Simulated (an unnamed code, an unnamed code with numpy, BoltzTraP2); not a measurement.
# LaCuTe2 (invented, started as alpha-NaFeO2): band edges, effective masses and transport, part 2 of 2

How do electrons and holes move in LaCuTe2 (invented, started as alpha-NaFeO2)? Find the band edges, their curvature and the transport coefficients against doping.

unnamed code; DFT PBEsol, scalar-relativistic, plane waves, PAW.

So far, gap on the ground-state mesh (eV): step 2 (a first look on a coarse mesh) 0.697; step 3 (rough relaxation) 0.593; step 4 (relaxing the structure) 0.610; step 5 (tight relaxation) 0.611; step 9 (curvature at the band edges) 0.611.

## 10. Transport from the interpolated bands

Boltzmann transport with one relaxation time: doping only moves the chemical potential, and τ drops out of the Seebeck and Hall coefficients.

This step: DFT PBEsol, scalar-relativistic, plane waves, PAW (unnamed code with numpy post-processing).

This step gave:

```
hole density-of-states mass at 300 K     : 3.01 m_e, all valleys
electron density-of-states mass at 300 K : 1.36 m_e, all valleys; rough where light
gap used                                 : 0.5557 eV
```

Rigid bands, constant relaxation time; rows that the mesh does not resolve are left out; y agrees with x. Transport, by row, the first 40 of 48 rows:

| T (K) | doping (cm^-3, + holes) | mu - E_VBM (eV) | S x (uV/K) | S z (uV/K) | sigma/tau x (1/(Ω m s)) | sigma/tau z (1/(Ω m s)) | kappa_e/tau x (W/(m K s)) | kappa_e/tau z (W/(m K s)) | S² sigma/tau x (W/(m K² s)) | S² sigma/tau z (W/(m K² s)) | R_H, B along z (cm³/C) | Lorenz number (1e-8 V²/K²) | conductivity mass (m_e) | minority/majority carriers | mean S with tau ~ 1/DOS (uV/K) |
| --- | --- | --- | --- | --- | --- | --- | --- | --- | --- | --- | --- | --- | --- | --- | --- |
| 300 | -1.00e21 | 0.7962 | -44.1 | -40.7 | 4.02e19 | 4.87e19 | 2.84e14 | 3.41e14 | 7.84e10 | 8.07e10 | -0.00564 | 2.34 | 0.654 | 5.50e-15 | -20.5 |
| 300 | -3.00e20 | 0.6658 | -89.3 | -85.5 | 1.32e19 | 1.71e19 | 8.69e13 | 1.10e14 | 1.06e11 | 1.25e11 | -0.0194 | 2.17 | 0.582 | 2.80e-12 | -55.4 |
| 300 | -1.00e20 | 0.6005 | -155.3 | -151.6 | 4.58e18 | 6.08e18 | 2.77e13 | 3.59e13 | 1.10e11 | 1.40e11 | -0.0588 | 2 | 0.555 | 1.10e-10 | -112.7 |
| 300 | -3.00e19 | 0.5549 | -246.1 | -242.5 | 1.40e18 | 1.87e18 | 8.01e12 | 1.05e13 | 8.45e10 | 1.10e11 | -0.197 | 1.89 | 0.543 | 2.10e-9 | -198.2 |
| 300 | -1.00e19 | 0.5221 | -336.7 | -333.1 | 4.68e17 | 6.30e17 | 2.63e12 | 3.44e12 | 5.30e10 | 6.99e10 | -0.591 | 1.85 | 0.54 | 2.20e-8 | -286.7 |
| 300 | -3.00e18 | 0.4894 | -439 | -435.4 | 1.40e17 | 1.90e17 | 7.85e11 | 1.03e12 | 2.71e10 | 3.59e10 | -1.97 | 1.84 | 0.539 | 2.60e-7 | -388.2 |
| 300 | -1.00e18 | 0.4606 | -533.2 | -529.6 | 4.69e16 | 6.33e16 | 2.61e11 | 3.42e11 | 1.33e10 | 1.77e10 | -5.92 | 1.84 | 0.538 | 2.40e-6 | -482.2 |
| 300 | -1.00e17 | 0.4009 | -730.7 | -727.3 | 4.69e15 | 6.33e15 | 2.83e10 | 3.67e10 | 2.50e9 | 3.35e9 | -59.1 | 1.98 | 0.538 | 2.40e-4 | -680.1 |
| 300 | 1.00e17 | 0.1855 | 874.9 | 874.7 | 5.59e15 | 6.30e15 | 3.81e10 | 4.13e10 | 4.28e9 | 4.82e9 | 39.4 | 2.24 | 0.484 | 2.40e-4 | 766.8 |
| 300 | 1.00e18 | 0.126 | 677 | 677 | 5.59e16 | 6.30e16 | 3.62e11 | 3.88e11 | 2.56e10 | 2.89e10 | 3.94 | 2.12 | 0.484 | 2.40e-6 | 570.4 |
| 300 | 3.00e18 | 0.0975 | 582.6 | 582.5 | 1.68e17 | 1.89e17 | 1.09e12 | 1.16e12 | 5.69e10 | 6.41e10 | 1.31 | 2.12 | 0.484 | 2.70e-7 | 476.1 |
| 300 | 1.00e19 | 0.066 | 479.7 | 479.5 | 5.58e17 | 6.29e17 | 3.61e12 | 3.86e12 | 1.28e11 | 1.45e11 | 0.395 | 2.11 | 0.484 | 2.40e-8 | 373.7 |
| 300 | 3.00e19 | 0.0367 | 387.2 | 386.9 | 1.67e18 | 1.88e18 | 1.07e13 | 1.15e13 | 2.50e11 | 2.82e11 | 0.132 | 2.1 | 0.486 | 2.50e-9 | 282.6 |
| 300 | 1.00e20 | 0.0025 | 290.3 | 289.2 | 5.51e18 | 6.24e18 | 3.47e13 | 3.70e13 | 4.64e11 | 5.22e11 | 0.04 | 2.05 | 0.49 | 2.00e-10 | 191 |
| 300 | 3.00e20 | -0.0333 | 209.3 | 206.4 | 1.62e19 | 1.84e19 | 9.75e13 | 1.04e14 | 7.10e11 | 7.84e11 | 0.0137 | 1.96 | 0.499 | 1.70e-11 | 126.2 |
| 300 | 1.00e21 | -0.0848 | 127.6 | 121.7 | 5.19e19 | 5.81e19 | 3.00e14 | 3.21e14 | 8.46e11 | 8.61e11 | 0.00434 | 1.89 | 0.522 | 6.90e-13 | 83.6 |
| 600 | -1.00e21 | 0.785 | -85.5 | -78.9 | 3.92e19 | 4.69e19 | 5.13e14 | 5.95e14 | 2.86e11 | 2.92e11 | -0.0056 | 2.16 | 0.674 | 1.40e-7 | -43.8 |
| 600 | -3.00e20 | 0.6442 | -155.4 | -149.1 | 1.28e19 | 1.61e19 | 1.53e14 | 1.85e14 | 3.08e11 | 3.57e11 | -0.0192 | 1.97 | 0.61 | 7.00e-6 | -106.8 |
| 600 | -1.00e20 | 0.5609 | -237 | -230.8 | 4.37e18 | 5.62e18 | 5.05e13 | 6.19e13 | 2.46e11 | 3.00e11 | -0.0582 | 1.89 | 0.588 | 1.10e-4 | -184.5 |
| 600 | -3.00e19 | 0.4889 | -333.6 | -327.8 | 1.33e18 | 1.72e18 | 1.72e13 | 2.08e13 | 1.48e11 | 1.85e11 | -0.194 | 2.1 | 0.58 | 0.0014 | -280.9 |
| 600 | -1.00e19 | 0.4298 | -408.1 | -405.2 | 4.56e17 | 5.90e17 | 1.24e13 | 1.41e13 | 7.59e10 | 9.69e10 | -0.554 | 4.32 | 0.57 | 0.013 | -369.5 |
| 600 | -3.00e18 | 0.3724 | -361.2 | -379.4 | 1.71e17 | 2.18e17 | 2.18e13 | 2.40e13 | 2.23e10 | 3.14e10 | -1.2 | 20.1 | - | 0.12 | -437.8 |
| 600 | -1.00e18 | 0.3385 | -127.4 | -176.1 | 1.17e17 | 1.44e17 | 3.05e13 | 3.45e13 | 1.90e9 | 4.47e9 | -0.893 | 42 | - | 0.44 | -423.9 |
| 600 | -1.00e17 | 0.3193 | 85.8 | 26.1 | 1.10e17 | 1.32e17 | 3.23e13 | 3.76e13 | 8.11e8 | 89700000 | -0.183 | 48.4 | - | 0.92 | -364.4 |
| 600 | 1.00e17 | 0.3149 | 136.8 | 76.6 | 1.11e17 | 1.31e17 | 3.21e13 | 3.77e13 | 2.07e9 | 7.70e8 | -5.91e-4 | 48.2 | - | 0.92 | -342.7 |
| 600 | 1.00e18 | 0.2956 | 338.4 | 285.3 | 1.22e17 | 1.41e17 | 2.92e13 | 3.52e13 | 1.40e10 | 1.15e10 | 0.657 | 40.5 | - | 0.44 | -208.7 |
| 600 | 3.00e18 | 0.2619 | 536.7 | 508.7 | 1.86e17 | 2.07e17 | 2.02e13 | 2.49e13 | 5.37e10 | 5.37e10 | 0.901 | 18.7 | - | 0.12 | 123.9 |
| 600 | 1.00e19 | 0.2054 | 559 | 549 | 5.07e17 | 5.55e17 | 1.14e13 | 1.33e13 | 1.59e11 | 1.67e11 | 0.41 | 3.84 | 0.546 | 0.013 | 421.5 |
| 600 | 3.00e19 | 0.1488 | 480.1 | 472.6 | 1.49e18 | 1.62e18 | 1.60e13 | 1.67e13 | 3.43e11 | 3.62e11 | 0.143 | 1.76 | 0.553 | 0.0015 | 399.5 |
| 600 | 1.00e20 | 0.085 | 379.1 | 371.8 | 4.92e18 | 5.37e18 | 4.59e13 | 4.65e13 | 7.07e11 | 7.42e11 | 0.0433 | 1.51 | 0.556 | 1.30e-4 | 308 |
| 600 | 3.00e20 | 0.0237 | 286.8 | 279.2 | 1.46e19 | 1.59e19 | 1.34e14 | 1.35e14 | 1.20e12 | 1.24e12 | 0.0146 | 1.49 | 0.563 | 1.30e-5 | 222.6 |
| 600 | 1.00e21 | -0.0533 | 188.8 | 180.6 | 4.70e19 | 5.03e19 | 4.35e14 | 4.38e14 | 1.68e12 | 1.64e12 | 0.00444 | 1.51 | 0.585 | 9.10e-7 | 139.3 |
| 900 | -1.00e21 | 0.7645 | -120.9 | -111.1 | 3.76e19 | 4.42e19 | 6.85e14 | 7.50e14 | 5.50e11 | 5.46e11 | -0.00554 | 1.97 | 0.707 | 6.10e-5 | -67.2 |
| 900 | -3.00e20 | 0.6077 | -201 | -192.3 | 1.22e19 | 1.50e19 | 2.29e14 | 2.58e14 | 4.92e11 | 5.53e11 | -0.0189 | 2.02 | 0.646 | 0.0015 | -145.4 |
| 900 | -1.00e20 | 0.5033 | -269.7 | -264.1 | 4.29e18 | 5.33e18 | 1.46e14 | 1.58e14 | 3.12e11 | 3.72e11 | -0.0537 | 3.6 | 0.618 | 0.017 | -226.6 |
| 900 | -3.00e19 | 0.4146 | -230.9 | -244.9 | 1.72e18 | 2.11e18 | 2.31e14 | 2.42e14 | 9.19e10 | 1.27e11 | -0.105 | 14.1 | - | 0.16 | -291.4 |
| 900 | -1.00e19 | 0.3684 | -68.8 | -105.7 | 1.27e18 | 1.51e18 | 2.99e14 | 3.22e14 | 6.02e9 | 1.68e10 | -0.0725 | 25.2 | - | 0.5 | -289.4 |
| 900 | -3.00e18 | 0.3495 | 30.1 | -13.8 | 1.22e18 | 1.41e18 | 3.12e14 | 3.42e14 | 1.10e9 | 2.69e8 | -0.0348 | 28 | - | 0.81 | -269.2 |
| 900 | -1.00e18 | 0.344 | 60.5 | 15.4 | 1.21e18 | 1.40e18 | 3.13e14 | 3.45e14 | 4.44e9 | 3.30e8 | -0.0223 | 28.2 | - | 0.93 | -260.2 |
| 900 | -1.00e17 | 0.3416 | 74.3 | 28.7 | 1.21e18 | 1.40e18 | 3.13e14 | 3.46e14 | 6.69e9 | 1.15e9 | -0.0166 | 28.3 | - | 0.99 | -255.7 |

Mean of the diagonal. The Seebeck coefficient by p-type doping:

| p-type doping (cm^-3) | 300 K (μV/K) | 600 K (μV/K) | 900 K (μV/K) |
| --- | --- | --- | --- |
| 1.0e17 | 875 | 117 | 62.1 |
| 1.0e18 | 677 | 321 | 75.8 |
| 3.0e18 | 583 | 527 | 106 |
| 1.0e19 | 480 | 556 | 203 |
| 3.0e19 | 387 | 478 | 360 |
| 1.0e20 | 290 | 377 | 395 |
| 3.0e20 | 208 | 284 | 321 |
| 1.0e21 | 126 | 186 | 222 |

The density of states has structure finer than the step of the table below, so its rows give means over 0.1 eV, whole bins alone (the curve runs from -1.5 to 2.04 eV). Peaks (eV: height): -0.40: 7.33, 2.00: 34.3.

Density of states against energy, zero at the valence-band maximum; means over each step:

| energy (eV) | density of states (states/eV/cell) |
| --- | --- |
| -1.4 | 3.27 |
| -1.3 | 1.86 |
| -1.2 | 1.38 |
| -1.1 | 0.939 |
| -1.0 | 0.952 |
| -0.9 | 1.77 |
| -0.8 | 3.19 |
| -0.7 | 4.36 |
| -0.6 | 5.69 |
| -0.5 | 6.44 |
| -0.4 | 6.98 |
| -0.3 | 5.07 |
| -0.2 | 3.74 |
| -0.1 | 2.48 |
| 0.0 | 0.259 |
| 0.1 | 0 |
| 0.2 | 0 |
| 0.3 | 0 |
| 0.4 | 0 |
| 0.5 | 0.00335 |
| 0.6 | 0.237 |
| 0.7 | 0.518 |
| 0.8 | 0.760 |
| 0.9 | 1.02 |
| 1.0 | 1.33 |
| 1.1 | 1.73 |
| 1.2 | 2.36 |
| 1.3 | 3.18 |
| 1.4 | 4.51 |
| 1.5 | 5.44 |
| 1.6 | 5.51 |
| 1.7 | 5.97 |
| 1.8 | 8.11 |
| 1.9 | 14.6 |

The hot, lightly doped rows show conduction by both carriers. Its onset is set by the gap, which a semilocal level does not get right.

Settings: bands on 18×18×18 points, 3237 star functions (5 a point), sums on 120×120×120; no shift of the gap.

The thermal density-of-states mass of electrons, 1.4 mₑ, agrees with 1.3 mₑ from the curvature and the valley count.

## 11. The same bands in BoltzTraP2

A public code on the same bands checks the own sums.

This step: DFT PBEsol, scalar-relativistic, plane waves, PAW; rigid bands, constant relaxation time (BoltzTraP2 26.3.1).

Started as:

```sh
$ btp2 -vv -n 2 interpolate -m 5 -e -0.1 -E 0.1 boltztrap.boltztrap
$ btp2 -vv -n 2 integrate interpolation.bt2 250:800:250
```

It took 12 s on 2 threads of Intel Xeon Platinum 8259CL at 2.50GHz (Skylake/Cascade Lake), shared host; peak memory 1.3 GiB; 16 s of CPU time.

Resolved: 1.6 or more steps of the interpolation mesh to the thermal or Fermi wavevector, and some 400 points in the thermal shell; interpolated between the rows of .condtens and .halltens to the stated doping; y agrees with x. Transport, by row:

| T (K) | doping (cm^-3, + holes) | mu - E_VBM (eV) | S x (uV/K) | S z (uV/K) | sigma/tau x (1/(Ω m s)) | sigma/tau z (1/(Ω m s)) | kappa_e/tau x (W/(m K s)) | kappa_e/tau z (W/(m K s)) | R_H xyz, B along z (cm³/C) | resolved by the mesh |
| --- | --- | --- | --- | --- | --- | --- | --- | --- | --- | --- |
| 250 | -1.00e21 | 0.7973 | -36.4 | -33.7 | 4.02e19 | 4.86e19 | 2.41e14 | 2.90e14 | -0.00567 | yes |
| 250 | -3.00e20 | 0.6679 | -76.2 | -73.1 | 1.33e19 | 1.73e19 | 7.43e13 | 9.47e13 | -0.0195 | yes |
| 250 | -1.00e20 | 0.6047 | -134.9 | -131.7 | 4.61e18 | 6.15e18 | 2.39e13 | 3.14e13 | -0.059 | no |
| 250 | -3.00e19 | 0.5629 | -222.8 | -219 | 1.42e18 | 1.92e18 | 6.77e12 | 9.04e12 | -0.196 | yes |
| 250 | -1.00e19 | 0.5343 | -312.6 | -307.9 | 4.75e17 | 6.49e17 | 2.21e12 | 2.98e12 | -0.588 | yes |
| 250 | -1.00e18 | 0.4825 | -508.7 | -503.4 | 4.75e16 | 6.53e16 | 2.18e11 | 2.97e11 | -5.89 | yes |
| 250 | 1.00e18 | 0.0969 | 642.5 | 642.6 | 5.72e16 | 6.47e16 | 3.34e11 | 3.72e11 | 3.84 | yes |
| 250 | 1.00e19 | 0.0467 | 445.9 | 446.1 | 5.70e17 | 6.46e17 | 3.33e12 | 3.70e12 | 0.385 | yes |
| 250 | 3.00e19 | 0.0218 | 354.9 | 355.3 | 1.70e18 | 1.93e18 | 9.89e12 | 1.09e13 | 0.129 | yes |
| 250 | 1.00e20 | -0.008 | 262.2 | 262.4 | 5.62e18 | 6.37e18 | 3.17e13 | 3.46e13 | 0.0391 | yes |
| 250 | 3.00e20 | -0.0403 | 187.6 | 186 | 1.65e19 | 1.88e19 | 8.71e13 | 9.46e13 | 0.0134 | no |
| 250 | 1.00e21 | -0.0881 | 111.9 | 107.1 | 5.26e19 | 5.93e19 | 2.64e14 | 2.85e14 | 0.00432 | yes |
| 500 | -1.00e21 | 0.7897 | -72.1 | -66.8 | 3.96e19 | 4.75e19 | 4.43e14 | 5.22e14 | -0.00562 | yes |
| 500 | -3.00e20 | 0.6531 | -136.1 | -130.3 | 1.29e19 | 1.64e19 | 1.32e14 | 1.63e14 | -0.0193 | yes |
| 500 | -1.00e20 | 0.5765 | -214.3 | -208.6 | 4.44e18 | 5.78e18 | 4.30e13 | 5.37e13 | -0.0585 | yes |
| 500 | -3.00e19 | 0.5136 | -311.2 | -305.5 | 1.35e18 | 1.77e18 | 1.28e13 | 1.61e13 | -0.195 | yes |
| 500 | -1.00e19 | 0.4631 | -402.5 | -397 | 4.53e17 | 5.96e17 | 4.72e12 | 5.87e12 | -0.584 | yes |
| 500 | -1.00e18 | 0.3656 | -474.3 | -487.3 | 5.29e16 | 6.89e16 | 5.04e12 | 5.64e12 | -4.31 | yes |
| 500 | 1.00e18 | 0.2523 | 650.4 | 628.4 | 5.94e16 | 6.65e16 | 4.58e12 | 5.77e12 | 3.18 | yes |
| 500 | 1.00e19 | 0.1562 | 553.3 | 547.1 | 5.16e17 | 5.72e17 | 4.80e12 | 5.07e12 | 0.422 | yes |
| 500 | 3.00e19 | 0.1083 | 460.2 | 454.2 | 1.54e18 | 1.71e18 | 1.31e13 | 1.35e13 | 0.141 | yes |
| 500 | 1.00e20 | 0.0546 | 358.2 | 352.1 | 5.13e18 | 5.66e18 | 4.27e13 | 4.40e13 | 0.0426 | yes |
| 500 | 3.00e20 | 0.0022 | 267.3 | 260.8 | 1.52e19 | 1.67e19 | 1.25e14 | 1.29e14 | 0.0144 | yes |
| 500 | 1.00e21 | -0.0658 | 172.1 | 164.6 | 4.88e19 | 5.30e19 | 4.04e14 | 4.13e14 | 0.00442 | yes |
| 750 | -1.00e21 | 0.7759 | -104 | -96 | 3.85e19 | 4.56e19 | 6.06e14 | 6.85e14 | -0.00557 | yes |
| 750 | -3.00e20 | 0.6276 | -180.7 | -173 | 1.25e19 | 1.55e19 | 1.85e14 | 2.17e14 | -0.0191 | yes |
| 750 | -1.00e20 | 0.5335 | -262.8 | -255.7 | 4.28e18 | 5.41e18 | 7.09e13 | 8.28e13 | -0.0574 | yes |
| 750 | -3.00e19 | 0.4488 | -331.2 | -329.1 | 1.36e18 | 1.73e18 | 5.66e13 | 6.19e13 | -0.174 | yes |
| 750 | -1.00e19 | 0.3861 | -256.9 | -277.5 | 6.21e17 | 7.72e17 | 9.38e13 | 1.01e14 | -0.288 | yes |
| 750 | -1.00e18 | 0.3378 | 25.8 | -23.9 | 4.58e17 | 5.43e17 | 1.23e14 | 1.38e14 | -0.0874 | no |
| 750 | 1.00e18 | 0.3228 | 140.3 | 88 | 4.60e17 | 5.34e17 | 1.22e14 | 1.40e14 | 0.0162 | no |
| 750 | 1.00e19 | 0.2726 | 417.1 | 384.5 | 6.58e17 | 7.23e17 | 8.91e13 | 1.07e14 | 0.214 | yes |
| 750 | 3.00e19 | 0.2121 | 474.2 | 460.9 | 1.47e18 | 1.58e18 | 5.20e13 | 6.07e13 | 0.132 | yes |
| 750 | 1.00e20 | 0.1346 | 399.4 | 390.6 | 4.64e18 | 4.96e18 | 5.97e13 | 6.19e13 | 0.0439 | yes |
| 750 | 3.00e20 | 0.0599 | 308.7 | 300.2 | 1.37e19 | 1.46e19 | 1.47e14 | 1.46e14 | 0.0148 | yes |
| 750 | 1.00e21 | -0.0311 | 208.7 | 199.9 | 4.42e19 | 4.64e19 | 4.70e14 | 4.61e14 | 0.0045 | yes |

## 12. Summary of results

```
gap                                                      : 0.556 eV, indirect
valence-band maximum                                     : k = (0.28, 0.5, 0.72)
conduction-band minimum                                  : F
electron masses (mₑ)                                     : 0.301, 0.471, 1.78
electron valleys                                         : 3
hole masses (mₑ)                                         : 0.184, 1.03, 1.21
hole valleys                                             : 6
Seebeck coefficient at 300 K, n-type 1e19 cm⁻³ (x, y, z) : -337, -337, -333 µV/K
Seebeck coefficient at 300 K, p-type 1e19 cm⁻³ (x, y, z) : 480, 480, 480 µV/K
```

In words: LaCuTe2 (invented, started as alpha-NaFeO2) has an indirect gap of 0.56 eV at this level, from k = (0.28, 0.5, 0.72) to F, with conductivity masses of 0.50 mₑ (from the curvature) for electrons and 0.41 mₑ for holes. The conduction valley is strongly anisotropic: its heaviest mass is 5.9 times its lightest. At 1e20 cm⁻³ and 300 K the power factor over τ is larger for holes, by a factor of 4.0; equal relaxation times are assumed, which favours heavy bands. At low doping and high temperature, carriers excited across this gap cut the Seebeck coefficient and raise the Lorenz number. Between 1e17 and 1e18 cm⁻³ the Seebeck coefficient of holes falls by 198 µV/K, the (k/e) ln 10 = 198 µV/K a decade of a non-degenerate gas. Semilocal functionals usually give gaps that are too small, and light masses that are too light along with them. Spin–orbit coupling is left out, which can shift and split bands of the heavier elements. The structure was built on a prototype and is not known to exist; its stability against other structures was not tested. A zone-centre mode is imaginary: this structure is unstable and would distort.

[Launcher and loader lines and one remark on files are left out of these logs.]

[Logs are printed without paths, hosts, clocks, repeated set-up lines and the standing remarks that a program may print on its own settings, such as how far it seeks lower states.]

[Hosts, paths, dates, database ids (printed as entryN), source tags and the programs' standing remarks are cut or masked in the printed files.]
